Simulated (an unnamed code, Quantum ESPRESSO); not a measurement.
# CdO [001], rock salt: pulling along c

The c axis is held at a set length while the cell relaxes sideways. How do the lateral strain and the stress follow? The strained cell has c along the load; unstrained it is a = 3.3167 Å, b = 3.3167 Å, c = 4.6906 Å, α = 90.00°, β = 90.00°, γ = 90.00°, with 4 atoms.

Calculated with the unnamed code, PBEsol, PAW files of the set soft_1, cutoff 600 eV, Fermi–Dirac smearing 0.02 eV, k-mesh 8×8×6, no spin polarisation, no spin-orbit coupling.

Relaxed positions at 0 %:

```csv
atom,x,y,z
Cd,0.0000,0.0000,0.0000
Cd,0.5000,0.5000,0.5000
O,0.0000,0.0000,0.5000
O,0.5000,0.5000,0.0000
```

| ε_c (%) | a (Å) | c (Å) | ε_a (%) | σ (GPa, tension positive) |
| --- | --- | --- | --- | --- |
| −3 | 3.3546 | 4.5499 | 1.142 | −4.74 |
| −1 | 3.3286 | 4.6437 | 0.359 | −1.40 |
| 0 | 3.3167 | 4.6906 | 0.000 | 0.00 |
| 1 | 3.3056 | 4.7375 | −0.334 | 1.28 |
| 2 | 3.2955 | 4.7844 | −0.642 | 2.49 |
| 3 | 3.2859 | 4.8313 | −0.929 | 3.58 |

**Question.** Fit both responses and give the free strain and the stress at −2 %, a row left out above.

Least squares with y = y0 + y1 ε + y2 ε² (ε in %) gives ε_a = 0.001 + (−0.3452) ε + (0.0118) ε² and σ = 0.00 + (1.381) ε + (−0.065) ε² GPa. The linear terms put the ratio of free to applied strain at −0.345 and the Young modulus at 138 GPa.

At −2 % the free strain comes out as 0.738 %. The run itself gives 0.737 %, so the estimate misses by 0.001 %, a rounding's worth.

The stress comes out as −3.02 GPa. The run itself gives −3.00 GPa, so the estimate misses by 0.02 GPa; the fitted rows themselves lie up to 0.04 GPa off the law.

Along a cube axis ν = C12/(C11 + C12) and Y = (C11 − C12)(C11 + 2C12)/(C11 + C12), so C11 = Y(1 − ν)/[(1 + ν)(1 − 2ν)] = 217 GPa and C12 = 114 GPa.

The negative ε² term means that the crystal stiffens in compression and softens in tension.

The same fit over all rows at other levels or in other programs gives the strain ratio = −0.345 with PBEsol (Quantum ESPRESSO, GBRV).

Wall times in the study that this comes from, which may hold more runs than are used here (cell relaxation, PBEsol, CdO), on shared hosts:

| program | atoms | k-mesh | cutoff | hardware | runs | wall time |
| --- | --- | --- | --- | --- | --- | --- |
| unnamed code | 2 | 10×10×10 | 600 eV | 4 threads of Intel Xeon Platinum 8488C (Sapphire Rapids) | 1 | 1.9 s |
| unnamed code | 4 | 8×8×6 | 600 eV | 4 threads of Intel Xeon Platinum 8488C (Sapphire Rapids) | 7 | 3.5 to 6.2 s each |

[Logs are printed without paths, hosts, clocks, repeated set-up lines and the standing remarks that a program may print on its own settings, such as how far it seeks lower states.]

[This study's Quantum ESPRESSO runs used version 7.5.]
